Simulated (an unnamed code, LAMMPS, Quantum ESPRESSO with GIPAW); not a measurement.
# 29Si and 17O NMR of a model of amorphous hafnium silicate, part 3 of 3

LAMMPS, the unnamed code and Quantum ESPRESSO with GIPAW; PBE.

So far. Step 3 (Field gradients): The largest coupling is 3395.8 MHz, on Hf2 (Hf[7]).

### 5. Shieldings

Level of this step: DFT, PBE, plane-wave PAW (pslibrary 1.0.0 recipes), scalar-relativistic, GIPAW shieldings (Quantum ESPRESSO with GIPAW).

Linear response to a magnetic field of long wavelength gives the induced current, and from it the shielding tensor of every atom at once.

The input, nmr.in:

```
&inputgipaw
  job = 'nmr'
  prefix = 'x'
  tmp_dir = './tmp/'
  restart_mode = 'from_scratch'
  verbosity = 'low'
  q_gipaw = 0.01
  spline_ps = .true.
  conv_threshold = 1.0d-12
  use_nmr_macroscopic_shape = .false.
  pawproj(1) = .true.
  pawproj(2) = .true.
  pawproj(3) = .true.
/
```

On the command line:

```sh
$ mpirun -np 4 gipaw.x -in nmr.in > nmr.out
```

Log:

```text
[banner, memory and clock lines left out]
[a note of our patched build left out]

     Parallelizing q-star over 1 images

     IMPORTANT: XC functional enforced from input :
     Exchange-correlation= PBE
                           (   1   4   3   4   0   0   0)
     Any further DFT definition will be discarded
     Please, verify this is what you really want

     Check: negative core charge=   -0.000003
[...]
projs nearly linearly dependent: l=0  n1,n2= 1, 2  s=  0.99147778
[...]
alpha_pv=    123.0273 eV

     spline_ps is .false., expect some extrapolation errors

     q-space interpolation up to    60.00 Rydberg

     GIPAW job: nmr
     NMR macroscopic correction: no
[...]
Computing the magnetic susceptibility     isolve=0    ethr=  0.1000E-11
     Starting from scratch
     k-point #    1 of     1      pool #  1

     End of magnetic susceptibility calculation

     f-sum rule (1st term):
          -216.1270          0.1178          0.1660
             0.1169       -216.1043          0.2075
             0.1756          0.2060       -216.0760

     f-sum rule (2nd term):
            -4.7287         -0.0002          0.0091
             0.0006         -4.7010          0.0021
             0.0086          0.0032         -4.6977

     f-sum rule (should be  -220.8020):
          -220.8557          0.1176          0.1751
             0.1175       -220.8053          0.2096
             0.1842          0.2092       -220.7737

[... susceptibilities left out ...]
     Contributions to the NMR chemical shifts: -------------------------------

     Macroscopic shape contribution in ppm:                    0.00
             0.0000          0.0000          0.0000
             0.0000          0.0000          0.0000
             0.0000          0.0000          0.0000

     Core contribution in ppm:

     Atom  1  Hf  pos: (  0.299181  0.628856  0.713697)  core sigma:        8993.60
     Atom  2  Hf  pos: (  0.854529  0.242423  0.189456)  core sigma:        8993.60
     Atom  3  Si  pos: (  0.804403  0.522441  0.439861)  core sigma:         837.79
     Atom  4  Si  pos: (  0.064217  0.321889  0.541307)  core sigma:         837.79
     Atom  5  Si  pos: (  0.985271  0.828737  0.320087)  core sigma:         837.79
     Atom  6  Si  pos: (  0.811244  0.182476  0.803460)  core sigma:         837.79
     Atom  7  Si  pos: (  0.249705  0.379643  0.038581)  core sigma:         837.79
[...]
Atom 13  Si  pos: (  0.481284  0.544850  0.298032)  core sigma:         837.79
     Atom 14  O   pos: (  0.144596  0.819805  0.426527)  core sigma:         271.07
     Atom 15  O   pos: (  0.420558  0.590032  0.477033)  core sigma:         271.07
     Atom 16  O   pos: (  0.669279  0.445940  0.312010)  core sigma:         271.07
     Atom 17  O   pos: (  0.397316  0.032135  0.314411)  core sigma:         271.07
     Atom 18  O   pos: (  0.438181  0.878841  0.941240)  core sigma:         271.07
[...]
Atom 39  O   pos: (  0.525029  0.566366  0.809960)  core sigma:         271.07

     Bare contribution in ppm:

     Atom  1  Hf  pos: (  0.299181  0.628856  0.713697)  bare sigma:          33.81
[...]
Atom  2  Hf  pos: (  0.854529  0.242423  0.189456)  bare sigma:          32.94
[...]
Atom  3  Si  pos: (  0.804403  0.522441  0.439861)  bare sigma:         -27.13
[...]
Atom  4  Si  pos: (  0.064217  0.321889  0.541307)  bare sigma:         -25.97
[...]
Atom  5  Si  pos: (  0.985271  0.828737  0.320087)  bare sigma:         -26.70
[...]
Atom  6  Si  pos: (  0.811244  0.182476  0.803460)  bare sigma:         -26.34
[...]
Atom  7  Si  pos: (  0.249705  0.379643  0.038581)  bare sigma:         -25.61
[...]
Atom 13  Si  pos: (  0.481284  0.544850  0.298032)  bare sigma:         -25.62
[...]
Atom 15  O   pos: (  0.420558  0.590032  0.477033)  Total sigma:         128.94
[...]
O      15    anisotropy:    156.33    eta:    0.0968
[...]
Atom 16  O   pos: (  0.669279  0.445940  0.312010)  Total sigma:         157.42
[...]
O      16    anisotropy:     44.64    eta:    0.3292
[...]
Atom 17  O   pos: (  0.397316  0.032135  0.314411)  Total sigma:         199.87
[...]
O      17    anisotropy:     90.94    eta:    0.2040
[...]
Atom 18  O   pos: (  0.438181  0.878841  0.941240)  Total sigma:         192.05
[...]
O      18    anisotropy:     56.13    eta:    0.4281
[...]
Atom 19  O   pos: (  0.025914  0.790358  0.120664)  Total sigma:         200.94
[...]
O      19    anisotropy:     58.28    eta:    0.0988
[...]
Atom 20  O   pos: (  0.849862  0.705646  0.395006)  Total sigma:         208.12
[...]
O      20    anisotropy:     85.36    eta:    0.2375
[...]
Atom 21  O   pos: (  0.538833  0.705698  0.192429)  Total sigma:         189.12
[...]
O      21    anisotropy:     71.80    eta:    0.4376
[...]
Atom 22  O   pos: (  0.376818 -0.015779  0.648967)  Total sigma:         188.05
[...]
O      22    anisotropy:     45.57    eta:    0.3070
[...]
Atom 23  O   pos: (  0.131065  0.482470  0.621094)  Total sigma:          77.17
[...]
O      23    anisotropy:    195.38    eta:    0.4831
[...]
Atom 24  O   pos: (  0.212578  0.208403  0.485869)  Total sigma:         203.41
[...]
O      24    anisotropy:     78.55    eta:    0.2805
[...]
Atom 25  O   pos: (  0.768494  0.496241  0.627279)  Total sigma:         190.75
[...]
O      25    anisotropy:     70.43    eta:    0.2661
[...]
Atom 26  O   pos: (  0.778443  0.354683  0.909223)  Total sigma:         178.06
[...]
O      26    anisotropy:     45.09    eta:    0.7508
[...]
Atom 27  O   pos: (  0.350992  0.238693  0.875847)  Total sigma:         202.80
[...]
O      27    anisotropy:     85.81    eta:    0.2026
[...]
Atom 28  O   pos: (  0.656298  0.098402  0.163587)  Total sigma:          60.70
[...]
O      28    anisotropy:    197.17    eta:    0.1039
[...]
Atom 29  O   pos: (  0.937559  0.206799  0.658093)  Total sigma:         201.55
[...]
O      29    anisotropy:     94.48    eta:    0.1118
[...]
Atom 30  O   pos: (  0.822042  0.678057  0.889763)  Total sigma:         208.20
[...]
O      30    anisotropy:     88.66    eta:    0.0393
[...]
Atom 31  O   pos: (  0.633770  0.119048  0.749013)  Total sigma:         202.34
[...]
O      31    anisotropy:     78.87    eta:    0.1989
[...]
Atom 32  O   pos: (  0.923387  0.078550  0.344253)  Total sigma:           0.59
[...]
O      32    anisotropy:    255.59    eta:    0.6598
[...]
Atom 33  O   pos: (  0.950236  0.389253  0.395217)  Total sigma:         151.28
[...]
O      33    anisotropy:     25.34    eta:    0.1314
[...]
Atom 34  O   pos: (  0.901401  0.057908  0.933703)  Total sigma:         159.03
[...]
O      34    anisotropy:     72.84    eta:    0.8254
[...]
Atom 35  O   pos: (  0.118594  0.794666  0.776497)  Total sigma:          92.65
[...]
O      35    anisotropy:    168.19    eta:    0.1533
[...]
Atom 36  O   pos: (  0.079545  0.299062  0.098926)  Total sigma:          56.41
[...]
O      36    anisotropy:    242.47    eta:    0.3566
[...]
Atom 37  O   pos: (  0.374169  0.415757  0.192737)  Total sigma:         212.02
[...]
O      37    anisotropy:     78.93    eta:    0.3013
[...]
Atom 38  O   pos: (  0.228166  0.530054  0.922208)  Total sigma:          34.96
[...]
O      38    anisotropy:    219.77    eta:    0.3652
[...]
Atom 39  O   pos: (  0.525029  0.566366  0.809960)  Total sigma:          94.85
[...]
O      39    anisotropy:    162.22    eta:    0.4978
[...]
```

This build of gipaw.x prints that it isn't audited and that its numbers are no references by themselves.

The f-sum rule, a check on cutoff and mesh, is missed by at most 0.054 electrons on its diagonal, or 0.001 an atom. Its off-diagonal terms don't vanish on a single k-point.

### 6. NMR parameters atom by atom

To read the numbers as a spectroscopist would, each atom is sorted by its first and second neighbours.

Shifts follow from reference lines fitted to measured solids with this functional and these files. 29Si: δ = (307.6 − σ) / 1.246, zero at TMS, fitted to 11 measured sites in Al2Si2O5(OH)4, Al2SiO5, BaSiO3, Li2Si2O5, LiAlSi2O6, Mg3Si4O10(OH)2, Na2Si2O5, SiO2 and SrLi2SiO4 and others, with a scatter of 1.4 ppm (standard error over the points kept). Those crystals were relaxed in atoms and cell by the unnamed code on the PAW set used for this model (soft_1). The σ that goes into the line is σ_iso plus the shape term of a spherical sample, 7.5 ppm here. The silicon line rests on four-coordinate oxides alone. Of the shifts, some of 29Si (fitted from -108.5 to -68 ppm) lie beyond the fitted range, where the error can exceed the scatter.

The shieldings hold no macroscopic shape term. Neighbours count within bond cut-offs, each next neighbour once, also across a shared edge; Qn counts bridges to any network cation, and angles are those at anions between two network cations; modifiers count anions within a fixed reach (Li 2.6, Na and Ca 3.0, Sr 3.2, Ba 3.4, K 3.45 Å to O), and bonds to H stay out of an anion's mean; (×n) marks like atoms. Qn is a tetrahedron with n bridging anions; a number in brackets is a coordination number. C_Q is for 17O and 177Hf.

| atom | surroundings | further | mean bond (Å) | bridge angle (°) | σ_iso (ppm) | span (ppm) | δ_iso (ppm) | C_Q (MHz) | η_Q |
| --- | --- | --- | --- | --- | --- | --- | --- | --- | --- |
| Hf1 | Hf[6] | next 7 Si (an anion bridges three) | 2.152 | 151 | 5177 | 743 | - | 2347.5 | 0.94 |
| Hf2 | Hf[7] | next 9 Si (an anion bridges three) (a shared edge) | 2.216 | 158 | 5237 | 1042 | - | -3395.8 | 0.70 |
| Si3 | Q4 | next 1 Hf, 4 Si (an anion bridges three) (a shared edge) | 1.628 | 154 | 419.8 | 78.0 | -96.1 | - | - |
| Si4 | Q4 | next 2 Hf, 3 Si (an anion bridges three) | 1.631 | 152 | 434.2 | 74.5 | -107.6 | - | - |
| Si5 | Q4 | next 1 Hf, 3 Si | 1.624 | 138 | 428.8 | 10.9 | -103.3 | - | - |
| Si6 | Q4 | next 1 Hf, 4 Si (an anion bridges three) (a shared edge) | 1.641 | 148 | 428.4 | 58.3 | -103.0 | - | - |
| Si7 | Q4 | next 2 Hf, 2 Si | 1.643 | 152 | 437.6 | 70.3 | -110.4 | - | - |
| Si8 | Q4 | next 2 Hf, 3 Si (an anion bridges three) | 1.644 | 160 | 436.4 | 122.2 | -109.4 | - | - |
| Si9 | Q4 | next 2 Hf, 3 Si (an anion bridges three) | 1.646 | 146 | 433.6 | 116.6 | -107.1 | - | - |
| Si10 | Q4 | next 1 Hf, 4 Si (an anion bridges three) | 1.644 | 144 | 427.1 | 37.1 | -102.0 | - | - |
| Si11 | Q4 | next 1 Hf, 3 Si | 1.636 | 151 | 435.6 | 48.5 | -108.8 | - | - |
| Si12 | Q4 | next 1 Hf, 4 Si (an anion bridges three) | 1.629 | 144 | 430.2 | 23.2 | -104.5 | - | - |
| Si13 | Q4 | next 2 Hf, 3 Si (an anion bridges three) | 1.660 | 155 | 431.6 | 122.5 | -105.5 | - | - |
| O14 | bridging Si-O-Si | - | 1.635 | 126 | 197.2 | - | - | -5.53 | 0.58 |
| O15 | bridging Hf-O-Si | - | 1.908 | 170 | 128.9 | - | - | -4.88 | 0.09 |
| O16 | O on 3 (HfSiSi) | - | 1.964 | - | 157.4 | - | - | 5.07 | 0.47 |
| O17 | bridging Si-O-Si | - | 1.612 | 158 | 199.9 | - | - | -6.48 | 0.22 |
| O18 | bridging Si-O-Si | - | 1.649 | 131 | 192.0 | - | - | -5.82 | 0.42 |
| O19 | bridging Si-O-Si | - | 1.630 | 143 | 200.9 | - | - | -6.28 | 0.16 |
| O20 | bridging Si-O-Si | - | 1.614 | 147 | 208.1 | - | - | -6.09 | 0.32 |
| O21 | bridging Si-O-Si | - | 1.645 | 147 | 189.1 | - | - | -6.78 | 0.20 |
| O22 | O on 3 (HfSiSi) | - | 1.966 | - | 188.0 | - | - | -6.06 | 0.87 |
| O23 | bridging Hf-O-Si | - | 1.783 | 156 | 77.2 | - | - | -4.43 | 0.33 |
| O24 | bridging Si-O-Si | - | 1.610 | 147 | 203.4 | - | - | -6.15 | 0.09 |
| O25 | bridging Si-O-Si | - | 1.611 | 161 | 190.7 | - | - | -6.42 | 0.11 |
| O26 | O on 3 (HfSiSi) | - | 1.963 | - | 178.1 | - | - | 5.67 | 0.99 |
| O27 | bridging Si-O-Si | - | 1.650 | 156 | 202.8 | - | - | -6.88 | 0.16 |
| O28 | bridging Hf-O-Si | - | 1.822 | 169 | 60.7 | - | - | -4.80 | 0.36 |
| O29 | bridging Si-O-Si | - | 1.617 | 152 | 201.6 | - | - | -6.60 | 0.18 |
| O30 | bridging Si-O-Si | - | 1.629 | 159 | 208.2 | - | - | -6.77 | 0.03 |
| O31 | bridging Si-O-Si | - | 1.633 | 144 | 202.3 | - | - | -6.32 | 0.15 |
| O32 | bridging Hf-O-Si | - | 1.774 | 137 | 0.6 | - | - | -3.73 | 0.52 |
| O33 | O on 3 (HfSiSi) | - | 1.868 | - | 151.3 | - | - | 4.70 | 0.84 |
| O34 | O on 3 (HfSiSi) | - | 1.914 | - | 159.0 | - | - | 6.44 | 0.94 |
| O35 | bridging Hf-O-Si | - | 1.836 | 136 | 92.6 | - | - | -4.52 | 0.07 |
| O36 | bridging Hf-O-Si | - | 1.820 | 168 | 56.4 | - | - | -4.73 | 0.31 |
| O37 | bridging Si-O-Si | - | 1.646 | 149 | 212.0 | - | - | -6.84 | 0.09 |
| O38 | bridging Hf-O-Si | - | 1.793 | 135 | 35.0 | - | - | -3.88 | 0.53 |
| O39 | bridging Hf-O-Si | - | 1.833 | 158 | 94.9 | - | - | -5.00 | 0.38 |

Gathered by surroundings (P_Q = |C_Q| (1 + η²/3)^½):

| nucleus | surroundings | atoms | scale | mean (ppm) | range (ppm) | mean P_Q (MHz) |
| --- | --- | --- | --- | --- | --- | --- |
| 29Si | Q4 | 11 | δ_iso | -105.2 | -110.4 to -96.1 | - |
| 17O | bridging Hf-O-Si | 8 | σ_iso | 68.3 | 0.6 to 128.9 | 4.59 |
| 17O | O on 3 (HfSiSi) | 5 | σ_iso | 166.8 | 151.3 to 188.0 | 6.22 |
| 17O | bridging Si-O-Si | 13 | σ_iso | 200.6 | 189.1 to 212.0 | 6.45 |
| 177Hf | Hf[6] | 1 | σ_iso | 5177 | - | 2673.49 |
| 177Hf | Hf[7] | 1 | σ_iso | 5237 | - | 3661.26 |

Simulated spectrum: 29Si MAS at 12.5 kHz, 9.4 T (79.6 MHz), lines broadened by 2 ppm; rigid lattice, with dipolar and J couplings left out.

| δ (ppm) | intensity |
| --- | --- |
| -87.5 | 0.00 |
| -88.4 | 0.00 |
| -89.3 | 0.00 |
| -90.2 | 0.00 |
| -91.1 | 0.00 |
| -92.0 | 0.01 |
| -92.9 | 0.01 |
| -93.8 | 0.02 |
| -94.7 | 0.11 |
| -95.6 | 0.31 |
| -96.0 | 0.37 |
| -96.5 | 0.32 |
| -97.4 | 0.12 |
| -98.3 | 0.04 |
| -99.2 | 0.04 |
| -100.1 | 0.08 |
| -101.0 | 0.26 |
| -101.9 | 0.65 |
| -102.8 | 0.97 |
| -103.1 | 1.00 |
| -103.7 | 0.93 |
| -104.6 | 0.78 |
| -105.5 | 0.68 |
| -106.4 | 0.67 |
| -107.3 | 0.87 |
| -108.2 | 0.90 |
| -109.0 | 0.92 |
| -109.1 | 0.92 |
| -110.0 | 0.78 |
| -110.9 | 0.43 |
| -111.8 | 0.13 |
| -112.7 | 0.04 |
| -113.6 | 0.02 |
| -114.5 | 0.01 |
| -115.4 | 0.01 |
| -116.3 | 0.01 |
| -117.2 | 0.01 |
| -118.1 | 0.00 |
| -118.9 | 0.00 |

Well-separated maxima, weaker and overlapping ones left out (ppm: height): -96.0: 0.37, -103.1: 1.00, -109.0: 0.92.

### 7. What the settings change

One setting is changed on the same model to see how far the values hang on it.

Mean and r.m.s. change of σ_iso (ppm) by element against the run above.

| run | Si mean | Si r.m.s. | O mean | O r.m.s. | Hf mean | Hf r.m.s. |
| --- | --- | --- | --- | --- | --- | --- |
| GIPAW's own projectors | +0.4 | 0.4 | -2.5 | 2.5 | +5.5 | 5.5 |

### 8. Summary of results

```
non-bridging anions per network cation : 0.00
29Si in Q4                             : 11 atoms, mean δ_iso -105.2 ppm
17O, bridging Hf-O-Si                  : 8 atoms, mean σ_iso 68.3 ppm, mean P_Q 4.59 MHz
17O, O on 3 (HfSiSi)                   : 5 atoms, mean σ_iso 166.8 ppm, mean P_Q 6.22 MHz
17O, bridging Si-O-Si                  : 13 atoms, mean σ_iso 200.6 ppm, mean P_Q 6.45 MHz
177Hf, Hf with 6 neighbours            : 1 atom, mean σ_iso 5177 ppm, mean P_Q 2673.49 MHz
177Hf, Hf with 7 neighbours            : 1 atom, mean σ_iso 5237 ppm, mean P_Q 3661.26 MHz
```

What this shows: The 39 atoms fall into 6 classes of surroundings; 29Si covers δ_iso -110.4 to -96.1 ppm over Q4. The cell grew by 2.5 % in volume. With GIPAW's own projectors the shieldings of Hf move most, by 5.5 ppm r.m.s. A cell this small, quenched at 20 K/ps, samples local units but gives no reliable shares of them. The swapped cations sit on sites inherited from the quenched model, so the network has not adjusted to them beyond a local relaxation. In tests on four oxide crystals this set-up gave field gradients 4 to 9 % above those of a second PAW code at oxygen, and 6 % below at Al in corundum. Spin-orbit coupling is missing, which matters for the heavy atoms and their light neighbours. Semilocal functionals place the empty d states of Hf too low, which deshields neighbouring O and F too much. The response used a single k-point, (¼, ¼, ¼). In tests on three oxide cells of about 25 atoms that left errors of 1 to 3.5 ppm on Si and Al, under 1 ppm on B, Li and H and 5 to 12 ppm on O (r.m.s., against a shifted 2×2×2 mesh); other nuclei were not tested. Spans missed by up to 10 ppm on Si and Al and by tens of ppm on O, so none are given for anions.

[Banner, clock, file and message-heading lines were taken out of the pw.x and gipaw.x logs.]

[Logs are printed without paths, hosts, clocks, repeated set-up lines and the standing remarks that a program may print on its own settings, such as how far it seeks lower states.]

[Hosts, paths, dates, database ids (printed as entryN), source tags and the programs' standing remarks are cut or masked in the printed files.]

[Where a shifted k mesh is named, it is that of the shielding runs; field gradients and relaxations by the unnamed code can have run on the unshifted mesh.]

[This study's Quantum ESPRESSO runs used a patched development version (8.0dev).]
